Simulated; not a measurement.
# Effective band structure of Ca4Si7Ge (Si on 88 % of the Ge sites, one arrangement), part 3 of 3

Aim: the bands of Ca4Si7Ge (Si on 88 % of the Ge sites, one arrangement) unfolded onto the small cell's zone, to see what the second element does to them.

DFT, PBE, plane-wave PAW, default files, scalar-relativistic (the session's first sound run).

So far. Step 3 (Effective bands): The largest force component on a free atom is 0.006 eV/Å, so the atoms are at rest for these settings too. At the Fermi level the DOS is 2.51 states/eV a cell.

The structure was built from a prototype and need not be the compound's stable phase.

## Step 4: With spin–orbit coupling

This step: DFT, PBE, plane-wave PAW, default files, with spin-orbit coupling.

Spin–orbit coupling splits and shifts levels of heavy atoms, so the bands are solved again with spinors.

Contents of input.yaml:

```yaml
crystal:
  lattice:
    - [0.0, -4.4518328642, -5.2746504527]
    - [-3.8554003538, -2.2259164321, 5.2746504527]
    - [-3.8554003538, 2.2259164321, -5.2746504527]
  atoms:
    - { symbol: Si, position: [0.3029079769, 0.1970920231, 0.3029079769] }
    - { symbol: Si, position: [0.2970387105, 0.6961379015, 0.8038620985] }
    - { symbol: Si, position: [0.8038620985, 0.6961379015, 0.2970387105] }
    - { symbol: Si, position: [0.8038620985, 0.2029612895, 0.8038620985] }
    - { symbol: Ge, position: [0.6999650035, 0.8000349965, 0.6999650035] }
    - { symbol: Si, position: [0.6978899448, 0.3029996957, 0.1970003043] }
    - { symbol: Si, position: [0.1970003043, 0.3029996957, 0.6978899448] }
    - { symbol: Si, position: [0.1970003043, 0.8021100552, 0.1970003043] }
    - { symbol: Ca, position: [0.5004732363, -0.0004732363, 0.5004732363] }
    - { symbol: Ca, position: [0.4979864463, 0.4989930619, 0.0010069381] }
    - { symbol: Ca, position: [0.0010069381, 0.4989930619, 0.4979864463] }
    - { symbol: Ca, position: [0.0010069381, 0.0020135537, 0.0010069381] }
kpoints:
  mp_grid: { grid: [6, 6, 6] }
scf:
  occupations: { method: fermi_dirac, width: 0.05 }
  n_extra_bands: 30
hamiltonian:
  xc: pbe
  pseudopotentials: { kind: paw_fr }
output:
  forces: true
  stress: true
  eigenstates:
    kpoints:
      - [0.0, 0.0, 0.0]
      - [-0.08333333, 0.08333333, -0.08333333]
      - [-0.16666667, 0.16666667, -0.16666667]
      - [-0.25, 0.25, -0.25]
      - [-0.33333333, 0.33333333, -0.33333333]
      - [-0.41666667, 0.41666667, -0.41666667]
      # [... 34 more points ...]
      - [-0.151826, -0.151826, 0.0]
      - [-0.075913, -0.075913, 0.0]
    e_range: [-9.0, 4.0]
    unfold: { supercell_matrix: [[-1, -1, 1], [-1, 1, 1], [-1, 1, -1]] }
magnetization:
  noncollinear: true
  spin_orbit: true
```

The run is started by

```
dft run input.yaml --threads 4 --pin off --max-ram 12288MiB --backend cpu --events-out ev --progress --plain --runs-dir out
```

Numbers of over 12 decimals in the logs are rounded to 6 here.

What it wrote:

```text
[...]
non-collinear run that drives no moment, with spin-orbit: no starting moment large enough to seed its density (crystal.atoms[].spin), no starting occupations that ask for one, no magnetisation constraint and no magnetic field, so the semilocal B_xc is pinned to zero
Crystal: 12 atoms, lattice volume = 271.596 Å³
Basis set: ecut = 420 eV, 5333 PW (Γ), exchange–correlation on 96×96×96 points (8 copies of the dense FFT grid, shifted against one another)
Bands: 112, of which v1, the nominal top of the filled ones, is band 82 counted from 1 (81 counted from 0)
Symmetry: 6 space group operations + 6 with time reversal
[...]
k-points: 32 of 216 (time reversal used)
Projection manifold: j_resolved (fully-relativistic pseudo-atomic orbitals)
[...]
SCF iter   1: F=—  HF=-16020.667425 eV  |F-HF|=—  |Δ(HF+E_count)|=         —  Δρ=4.00e-2  dr2=8.66e0  dr2_m=0.00e0 (ungated)  ethr=3.10e-3  |M|=0.00e0 ∫|m|=0.00e0 μB  |m|>n=0.0e0 m-floor=0.0e0 τ_xc=0.0e0  β_m=0.30  ⟨swp⟩=8.7  Hψ=19645  notcnv=0  defer=213
[...]
spin=Noncollinear: Kerker preconditioning applied to the charge; magnetization (m_x, m_y, m_z) channels mix plain (no charge-response kernel on spin).
SCF iter   2: F=—  HF=-16019.397114 eV  |F-HF|=—  |Δ(HF+E_count)|=    1.27e0  Δρ=2.88e-2  dr2=4.60e0  dr2_m=0.00e0 (ungated)  ethr=3.10e-3  |M|=0.00e0 ∫|m|=0.00e0 μB  |m|>n=0.0e0 m-floor=0.0e0 τ_xc=0.0e0  β_m=0.62  ⟨swp⟩=3.0  Hψ=6417  notcnv=0  defer=482
[...]
SCF iter  10: F=-16018.089526 eV  HF=-16018.089526 eV  |F-HF|=8.15e-9  |Δ(HF+E_count)|=   9.84e-9  Δρ=2.52e-6  dr2=3.72e-8  dr2_m=0.00e0 (ungated)  ethr=1.22e-10  |M|=0.00e0 ∫|m|=0.00e0 μB  |m|>n=0.0e0 m-floor=0.0e0 τ_xc=0.0e0  ⟨swp⟩=15.8  Hψ=20366  notcnv=0
SCF 1 converged in 10 iterations: F = -16018.089526 eV  dr2 = 3.72e-8
[...]
SCF converged after 10 iterations
Magnetization: |M| = 0.0000 μB,  M = (+0.0000, +0.0000, +0.0000) μB
Absolute magnetization: 0.0000 μB (∫|m|)
  site 0: m = (+0.0000, +0.0000, +0.0000) μB, |m| = 0.0000 μB  (R = 1.00 Å)
  site 1: m = (+0.0000, +0.0000, +0.0000) μB, |m| = 0.0000 μB  (R = 1.00 Å)
  site 2: m = (+0.0000, +0.0000, +0.0000) μB, |m| = 0.0000 μB  (R = 1.00 Å)
  site 3: m = (+0.0000, +0.0000, +0.0000) μB, |m| = 0.0000 μB  (R = 1.00 Å)
  site 4: m = (+0.0000, +0.0000, +0.0000) μB, |m| = 0.0000 μB  (R = 1.02 Å)
  site 5: m = (+0.0000, +0.0000, +0.0000) μB, |m| = 0.0000 μB  (R = 1.00 Å)
  site 6: m = (+0.0000, +0.0000, +0.0000) μB, |m| = 0.0000 μB  (R = 1.00 Å)
  site 7: m = (+0.0000, +0.0000, +0.0000) μB, |m| = 0.0000 μB  (R = 1.00 Å)
  site 8: m = (+0.0000, +0.0000, +0.0000) μB, |m| = 0.0000 μB  (R = 1.28 Å)
  site 9: m = (+0.0000, +0.0000, +0.0000) μB, |m| = 0.0000 μB  (R = 1.27 Å)
  site 10: m = (+0.0000, +0.0000, +0.0000) μB, |m| = 0.0000 μB  (R = 1.27 Å)
  site 11: m = (+0.0000, +0.0000, +0.0000) μB, |m| = 0.0000 μB  (R = 1.27 Å)
Free energy (F): -16018.089526 eV
[...]
Internal energy: -16018.068429 eV  (E = F + TS)
E sigma→0 (E₀):  -16018.078978 eV
Entropy (-TS):   -0.021097 eV (-1.758 meV/atom)
Fermi energy:    7.555955 eV
[...]
--- Forces (eV/Å), atoms counted from 1 ---
  atom   1  Si     0.00000000     0.00000000     0.00276984
  atom   2  Si     0.00000000    -0.00240319     0.00138040
  atom   3  Si    -0.00208123     0.00120160     0.00138040
  atom   4  Si     0.00208123     0.00120160     0.00138040
  atom   5  Ge    -0.00000000    -0.00000000    -0.00512331
  atom   6  Si    -0.00000000    -0.00436901    -0.00182126
  atom   7  Si    -0.00378368     0.00218451    -0.00182126
  atom   8  Si     0.00378368     0.00218451    -0.00182126
  atom   9  Ca    -0.00000000    -0.00000000     0.00262617
  atom  10  Ca     0.00000000     0.00237010     0.00035670
  atom  11  Ca     0.00205256    -0.00118505     0.00035670
  atom  12  Ca    -0.00205256    -0.00118505     0.00035670
  max |Σ_I F_I| component: 2.02e-5 eV/Å
--- Stress (GPa, compression-positive) ---
        0.328333      -0.000000       0.000000
       -0.000000       0.328333      -0.000000
        0.000000      -0.000000       0.204989
  P = ⅓ Tr σ = 0.2872 GPa (2.872 kbar)
--- Band table (eV; the first three rows and the last of 32) ---
  k-point 0: bands = [... 78 lower, 6.5695, 6.5695, 6.6167, 6.6167, 7.5621, 7.5621, 7.6387, 7.6387, ... 26 higher]
  k-point 1: bands = [... 78 lower, 6.0244, 6.0393, 6.4596, 6.4606, 7.6308, 7.6327, 8.1499, 8.1588, ... 26 higher]
  k-point 2: bands = [... 78 lower, 6.1599, 6.1601, 6.3435, 6.3510, 7.6713, 7.6739, 8.7164, 8.7165, ... 26 higher]
  k-point 31: bands = [... 78 lower, 6.9623, 6.9623, 7.4809, 7.4809, 7.5183, 7.5183, 7.5186, 7.5186, ... 26 higher]
```

It took 5.7 min on 4 threads of Arm Neoverse V1, shared host; peak memory 3.3 GiB; 22 min of CPU time.

Numbers from this step:

```
free energy             : -16018.0895 eV
energy at zero smearing : -16018.0790 eV
pressure                : 0.2872 GPa
```

A(k,E), total over k along the path and E. Zero: Fermi level.

Ten even steps from '0' (0.0 eV⁻¹) to '9' (9.7 eV⁻¹), each cell a mean:
```
910223100323620013499330000001
152121466321010000521720013202
324675231000010002212032310111
013332202200001023000002000040
000034000131001211000001202211
000200300002333310000000031002
003530020000000000000000000000
667233013000000000035000000000
020001100221011233322323310000
110001100013643123510440043335
200000110032015510123123303311
000000112100010033000023000020
000000012300010000000000200022
200000022132200000133200021200
120000000001000002200130001000
001000120000000000000001000000
001322111000000010000001000000
000000001100000010000000200000
000000000100000100000000010000
000000000022232100000000021222
000000000013100000000000014200
000000000121310000000000020232
```
Columns: k along the path (Å⁻¹) from 0 to 4.82 (not evenly spaced); rows upwards: E (eV) from -8.7 to 3.02.

Peaks of A(k,E) at the labelled points: for each region the eleven nearest the zero at most, each over 6 % of that point's highest, and the highest may be left out; weight and spread sum the levels within three half widths or 0.3 eV, so near peaks share levels. Peaks of the spectral function, the first 40 of 54 rows:

```tsv
point	weight on	E (eV)	A (1/eV)	weight near the peak	rms spread of levels (eV)
Γ	total	-4.38	12.62	1.98	0
Γ	total	-2.44	12.6	2.031	0.034
Γ	total	-0.96	20.49	3.933	0.024
Γ	total	1.78	12.57	1.96	0
Γ	total	2.9	36.04	7.568	0.061
T	total	-5.94	12.45	1.976	0
T	total	-0.62	19.28	3.92	0.027
T	total	0.46	12.18	1.983	0.02
T	total	1.36	13.37	1.986	0
T	total	1.66	24.75	5.95	0.144
T	total	2.42	12.55	1.981	0
H_2	total	-8.24	12.36	1.969	0.001
H_2	total	-7.54	12.52	1.976	0.002
H_2	total	-4.38	12.33	1.978	0.006
H_2	total	-2.68	12.36	1.977	0.003
H_2	total	-1.78	12.66	1.986	0.003
H_2	total	0.5	12.61	1.986	0.002
H_2	total	2.52	10.59	1.994	0.05
H_0	total	-8.24	12.36	1.969	0.001
H_0	total	-7.54	12.52	1.976	0.002
H_0	total	-4.38	12.33	1.978	0.006
H_0	total	-2.68	12.36	1.977	0.003
H_0	total	-1.78	12.66	1.986	0.003
H_0	total	0.5	12.61	1.986	0.002
H_0	total	2.52	10.59	1.994	0.05
L	total	-7.44	4.376	1.993	0.135
L	total	-7.16	8.567	1.993	0.135
L	total	-2.5	17.07	3.988	0.048
L	total	-1.8	10.7	1.997	0.025
L	total	-0.04	11.31	1.986	0.018
L	total	0.6	4.53	1.99	0.119
L	total	0.84	8.598	1.971	0.115
S_0	total	-8.06	12.72	1.964	0.002
S_0	total	-7.74	12.81	1.986	0.004
S_0	total	-4.44	12.14	1.974	0.006
S_0	total	-2.44	12.22	1.978	0.017
S_0	total	-1.9	12.48	1.99	0.012
S_0	total	0.42	12.55	1.989	0.002
S_0	total	2.34	12.39	1.967	0.001
S_2	total	-8.06	12.72	1.964	0.002
```

Levels are drawn here with a half width of 0.05 eV, so heights of A(k,E) don't compare between steps with other widths.

## Step 5: What came out

| Item | Value |
| --- | --- |
| least gap of the main run, on its meshes and path | under 0.05 eV or none |
| weight of the stored levels near the edges (6 eV each way at most) held by levels of under half a state | 7 %, in 3.7 levels a point |
| strongest listed peak within 13 eV of the zero, at 1486.7 eV | 9.2 eV binding, mostly Si 3s |
| strongest listed peak within 13 eV of the zero, at 21.2 eV | 1.6 eV binding, led by Ca 3d* |

In Ca4Si7Ge (Si on 88 % of the Ge sites, one arrangement), 85 % of the unfolded weight of the stored levels near the edges (6 eV each way at most) lies in levels of weight 0.8 or more, which follow one band of the small cell, and 7 % in levels under 0.5; close or degenerate levels can share a band's weight without a visible splitting, and the cell has no clear gap on its mesh. At 21.2 eV the valence spectrum has its highest listed peak within 10.8 eV at 1.6 eV (mixed, Ca 3d* leading). At 1486.7 eV the valence spectrum has its highest listed peaks within 13 eV at 1.6 eV (mixed, Si 3p leading), 2.6 eV (mixed, Si 3p leading), 5.5 eV (Si 3s), 7.0 eV (Si 3s) and 9.2 eV (Si 3s), and the deeper Ca 3p line at 22.2 eV is higher still (without the spin–orbit splitting that a measurement shows). The shell named is the one with most of the intensity, cross sections included, not always the one with most states there. In the main run, from 1486.7 eV towards hard X-rays the Si 3s share grows by 19 points, as its cross section falls more slowly with photon energy than those of the shells it gains on. Semilocal functionals put filled localised shells such as Ge 3d too near the top of the filled states. Point labels of the unfolded spectra are those of the small cell's ideal zone; band tables of other cells use their own zones, and a strained cell shifts the points a little. One cell of 12 atoms and one direction of each star were sampled; over many such cells the split levels would merge into broadened bands.

[Logs are printed without paths, hosts, clocks, repeated set-up lines and the standing remarks that a program may print on its own settings, such as how far it seeks lower states.]

[Hosts, paths, dates, database ids (printed as entryN), source tags and the programs' standing remarks are cut or masked in the printed files.]

[Maps of the electrostatic potential energy from the program leave out the sawtooth potential of an applied field or a dipole correction, so their vacuum need not be flat; work functions include it.]
